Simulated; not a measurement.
# Simulated STM of Au(110)-(2x1)-Sn surface alloy, part 4 of 4

Wanted: filled- and empty-state images of Au(110)-(2x1)-Sn surface alloy.

Plane-wave DFT, PBE-D3(BJ), built-in PAW (the session's first sound run).

So far, work function, upper face (eV): step 2 (relaxation, PBE D3(BJ)) 4.39; step 3 (images and spectra, PBE D3(BJ)) 4.36; step 4 (another functional: hamiltonian.xc = "lda") 4.68; step 5 (another functional: hamiltonian.xc = "rpbe") 4.23.

## (7) Varying the input: kpoints.mp_grid.shift = [0.5, 0.5, 0.0]

Level of this step: plane-wave DFT, PBE-D3(BJ), built-in PAW; Tersoff-Hamann images.

Another changed input: it repeats the earlier run that gave the images with kpoints.mp_grid.shift to [0.5, 0.5, 0.0]; its output block differs too.

input.yaml

```yaml
crystal:
  lattice:
    - [4.08, 0.0, 0.0]
    - [0.0, 5.7699913345, 0.0]
    - [0.0, 0.0, 23.1179913345]
  atoms:
    - { symbol: Au, position: [0.0, 0.0, 0.3676790028] }
    - { symbol: Au, position: [0.0, 0.5, 0.3676790028] }
    - { symbol: Au, position: [0.5, 0.25, 0.4300761987] }
    - { symbol: Au, position: [0.5, 0.75, 0.4300761987] }
    - { symbol: Au, position: [0.0, 0.0, 0.4945744425] }
    - { symbol: Au, position: [0.0, 0.5, 0.4966836765] }
    - { symbol: Au, position: [0.5, 0.2520282945, 0.56216449] }
    - { symbol: Au, position: [0.5, 0.7479717055, 0.56216449] }
    - { symbol: Au, position: [0.0, 0.0, 0.6210876342] }
    - { symbol: Sn, position: [0.0, 0.5, 0.630435626] }
kpoints:
  mp_grid: { grid: [14, 10, 1], shift: [0.5, 0.5, 0.0] }
hamiltonian:
  xc: pbe
  dispersion: d3bj
scf:
  occupations: { method: fermi_dirac, width: 0.05 }
  convergence: { dr2_threshold: 1.0e-09 }
  n_extra_bands: 22
efield:
  axis: 3
  dipole_correction: true
  ramp_position: 0.97
  ramp_width: 0.06
output:
  band_densities: [{ e_range: [-1.0, 0] }, { e_range: [0, 1.0] }]
  write_potential: true
  write_density: true
  volumetric_format: npy
```

Command:

```
$ dft run input.yaml --threads 4 --pin off --max-ram 6144MiB --backend cpu --events-out ev --progress --plain --runs-dir out
```

Numbers of over 12 decimals in the logs are rounded to 6 here.

What it wrote:

```text
[...]
Crystal: 10 atoms, lattice volume = 544.234 Å³
Basis set: ecut = 420 eV, 10647 PW (Γ)
Bands: 115, of which v1, the nominal top of the filled ones, is band 93 counted from 1 (92 counted from 0)
Symmetry: 4 space group operations
[...]
k-points: 35 of 140
[...]
SCF iter   1: F=—  HF=-124370.625804 eV  |F-HF|=—  |Δ(HF+E_count)|=         —  Δρ=1.98e-3  dr2=2.94e-1  ethr=1.77e-3  p=0.035 e·Å  D=1.16e-2 V/Å  ΔV_dip=-0.27 eV  dr2_dipole=1.10e-1  V_vac-E_F(+/−)=4.31/4.57 eV  ⟨swp⟩=7.6  Hψ=17096  notcnv=0  defer=261
[...]
SCF iter  10: F=-124370.635480 eV  HF=-124370.635480 eV  |F-HF|=9.46e-10  |Δ(HF+E_count)|=   5.62e-9  Δρ=2.17e-7  dr2=3.45e-10  ethr=1.00e-12  p=0.084 e·Å  D=2.78e-2 V/Å  ΔV_dip=-0.64 eV  dr2_dipole=5.59e-12  V_vac-E_F(+/−)=4.36/5.00 eV  ⟨swp⟩=17.2  Hψ=17523  notcnv=0
SCF 1 converged in 10 iterations: F = -124370.635480 eV  dr2 = 3.45e-10
[...]
SCF converged after 10 iterations
Free energy (F): -124370.635480 eV
[...]
Internal energy: -124370.597533 eV  (E = F + TS)
E sigma→0 (E₀):  -124370.616507 eV
Entropy (-TS):   -0.037947 eV (-3.795 meV/atom)
Fermi energy:    3.185947 eV
Dipole field:    D = 0.027823 V/Å  (p = 0.083680 e·Å, saw-weighted, corrected)
Work function:   Φ+ = 4.3604 eV   Φ− = 5.0036 eV
[...]
--- Band table (eV; the first three rows and the last of 35) ---
  k-point 0: bands = [... 89 lower, 1.9389, 2.6088, 2.7062, 3.0834, 3.8751, 4.4722, 4.5700, 4.9781, ... 18 higher]
  k-point 1: bands = [... 89 lower, 1.5421, 2.2298, 2.7257, 3.2215, 3.7853, 4.7835, 5.0917, 5.2094, ... 18 higher]
  k-point 2: bands = [... 89 lower, 1.4361, 1.5715, 2.5519, 3.1456, 4.5805, 5.0703, 5.2244, 5.8400, ... 18 higher]
  k-point 34: bands = [... 89 lower, 1.8426, 2.1254, 2.4738, 2.9433, 3.2746, 3.4189, 4.0837, 4.9559, ... 18 higher]
--- Band densities, each state counted as filled ---
  window                                       electrons  max residual (eV)  cut levels
  e_range: [-1, 0]                              3.885714             3.9e-6           0
  e_range: [0, 1]                               3.428571             4.7e-4           0
```

Wall time 96 s (4 threads of Arm Neoverse V1, shared host); peak memory 2.9 GiB; 6.4 min of CPU time.

Numbers from this step:

```
energy at zero smearing        : -124370.6165 eV
work function, upper face      : 4.360 eV
work function, lower face      : 5.004 eV
dipole along the normal        : 0.08368 e·Å
decay constant at -1 V         : 1.174 Å⁻¹
decay constant at +1 V         : 1.082 Å⁻¹
step between the vacuum levels : -0.6432 eV
```

Tip height over the top atom over a1 and a2. Constant current at the density 6.999e-04 e/Å^3, sample bias -1 V.

Values in Å, 12 rows by 16 columns, each cell a mean:
```
2.54 2.52 2.48 2.41 2.32 2.21 2.09 2.00 1.97 2.04 2.15 2.26 2.36 2.44 2.50 2.53
2.53 2.51 2.47 2.40 2.30 2.19 2.07 1.97 1.94 2.01 2.12 2.25 2.35 2.44 2.49 2.53
2.59 2.57 2.52 2.45 2.35 2.22 2.09 1.98 1.96 2.03 2.15 2.28 2.40 2.48 2.54 2.58
2.72 2.70 2.65 2.58 2.48 2.36 2.22 2.10 2.07 2.15 2.28 2.42 2.53 2.62 2.68 2.71
2.83 2.81 2.76 2.69 2.59 2.47 2.34 2.22 2.19 2.27 2.40 2.53 2.64 2.73 2.79 2.82
2.88 2.86 2.81 2.74 2.65 2.53 2.40 2.28 2.25 2.33 2.46 2.59 2.70 2.78 2.84 2.87
2.85 2.83 2.79 2.72 2.62 2.50 2.37 2.25 2.22 2.30 2.43 2.56 2.67 2.76 2.81 2.85
2.76 2.74 2.70 2.63 2.53 2.40 2.27 2.15 2.12 2.20 2.33 2.46 2.58 2.66 2.72 2.76
2.64 2.62 2.57 2.50 2.40 2.27 2.14 2.03 2.00 2.07 2.20 2.34 2.45 2.54 2.60 2.63
2.54 2.52 2.48 2.41 2.31 2.19 2.06 1.96 1.94 2.00 2.12 2.25 2.36 2.44 2.50 2.53
2.53 2.51 2.47 2.40 2.31 2.20 2.08 1.98 1.96 2.02 2.14 2.25 2.36 2.44 2.49 2.53
2.54 2.53 2.48 2.42 2.33 2.22 2.11 2.01 1.99 2.05 2.16 2.27 2.37 2.45 2.51 2.54
```
Columns: a1 from 0 to 0.967; rows upwards: a2 from 0 to 0.95.

Tip height over the top atom over a1 and a2. Constant current at the density 8.880e-04 e/Å^3, sample bias +1 V.

Ten even steps from '0' (1.86 Å) to '9' (2.86 Å):
```
777666554332100000123345566677
776666554332100000123345566667
776666554332100000123345566667
777666554432100000123445566677
777776655433211111233455667777
888777665543322222334556677788
888888776654433333445667788888
999988877665444344456677888999
999999887765544444556778899999
999999887766554445566778899999
999999887765544444556778899999
999988877665444344456677888999
888888776654433333445667788888
888777665543322222334556677788
777776655433211111233455667777
777666554432100000123445566677
776666554332100000123345566667
776666554332100000123345566667
777666554332100000123345566677
777666554432100000123445566677
```
Columns: a1 from 0 to 0.967; rows upwards: a2 from 0 to 0.95.

| quantity | this run | earlier run | difference |
| --- | --- | --- | --- |
| work function, upper face (eV) | 4.360 | 4.364 | -0.0034 |
| work function, lower face (eV) | 5.004 | 5.017 | -0.014 |
| dipole along the normal (e·Å) | 0.08368 | 0.08501 | -0.0013 |
| decay constant at -1 V (Å⁻¹) | 1.174 | 1.187 | -0.013 |
| corrugation at -1 V, setpoint from 2.5 Å (Å) | 0.9578 | 0.9840 | -0.026 |
| decay constant at +1 V (Å⁻¹) | 1.082 | 1.074 | 0.0081 |
| corrugation at +1 V, setpoint from 2.5 Å (Å) | 1.007 | 0.9460 | 0.061 |

What moves beyond 0.01 in its unit (for the dipole 0.5 % and 5e-5 e·Å, for corrugations under 0.1 Å a tenth of their size): corrugation at +1 V, setpoint from 2.5 Å (+0.0614 Å), dipole along the normal (-0.00133 e·Å), corrugation at -1 V, setpoint from 2.5 Å (-0.0262 Å), work function, lower face (-0.0136 eV) and decay constant at -1 V (-0.0133 Å⁻¹).

## (8) Outcome

```yaml
work_function: 4.36 eV
filled_states_sample_bias_minus_0p3_v_setpoint_the_mean_density_at_2p5_a: corrugation 1.1 Å, highest over Sn
filled_states_sample_bias_minus_0p3_v_setpoint_the_mean_density_at_4_a: corrugation 0.53 Å, highest over Sn
filled_states_sample_bias_minus_1_v_setpoint_the_mean_density_at_2p5_a: corrugation 0.98 Å, highest over Sn
filled_states_sample_bias_minus_1_v_setpoint_the_mean_density_at_4_a: corrugation 0.52 Å, highest over Sn
filled_states_sample_bias_minus_2_v_setpoint_the_mean_density_at_2p5_a: corrugation 0.89 Å, highest over Sn
filled_states_sample_bias_minus_2_v_setpoint_the_mean_density_at_4_a: corrugation 0.44 Å, highest over Sn
empty_states_sample_bias_plus_0p3_v_setpoint_the_mean_density_at_2p5_a: corrugation 1.1 Å, highest over Sn
empty_states_sample_bias_plus_0p3_v_setpoint_the_mean_density_at_4_a: corrugation 0.54 Å, highest over Sn
empty_states_sample_bias_plus_1_v_setpoint_the_mean_density_at_2p5_a: corrugation 0.95 Å, highest over Sn
empty_states_sample_bias_plus_1_v_setpoint_the_mean_density_at_4_a: corrugation 0.46 Å, highest over Sn
empty_states_sample_bias_plus_2_v_setpoint_the_mean_density_at_2p5_a: corrugation 1.0 Å, highest over Sn
empty_states_sample_bias_plus_2_v_setpoint_the_mean_density_at_4_a: corrugation 0.54 Å, highest over Sn
```

**Reading.** The bright spots lie over Sn in the filled states and over Sn in the empty states, with corrugations from 0.44 to 1.1 Å. Between 3 and 5 Å the density falls as exp(−2κz) with κ from 0.99 to 1.22 Å⁻¹, so the current drops by a factor of 7.2 to 12 per ångström. The Tersoff-Hamann model takes an s-wave tip and leaves out forces between tip and sample. Images nearer than 3 Å are at the edge of what it can describe. The in-plane cell was held at the value typed in, not relaxed. Spin-orbit coupling is left out, which matters for the bands of elements this heavy.

[Logs are printed without paths, hosts, clocks, repeated set-up lines and the standing remarks that a program may print on its own settings, such as how far it seeks lower states.]

[Hosts, paths, dates, database ids (printed as entryN), source tags and the programs' standing remarks are cut or masked in the printed files.]
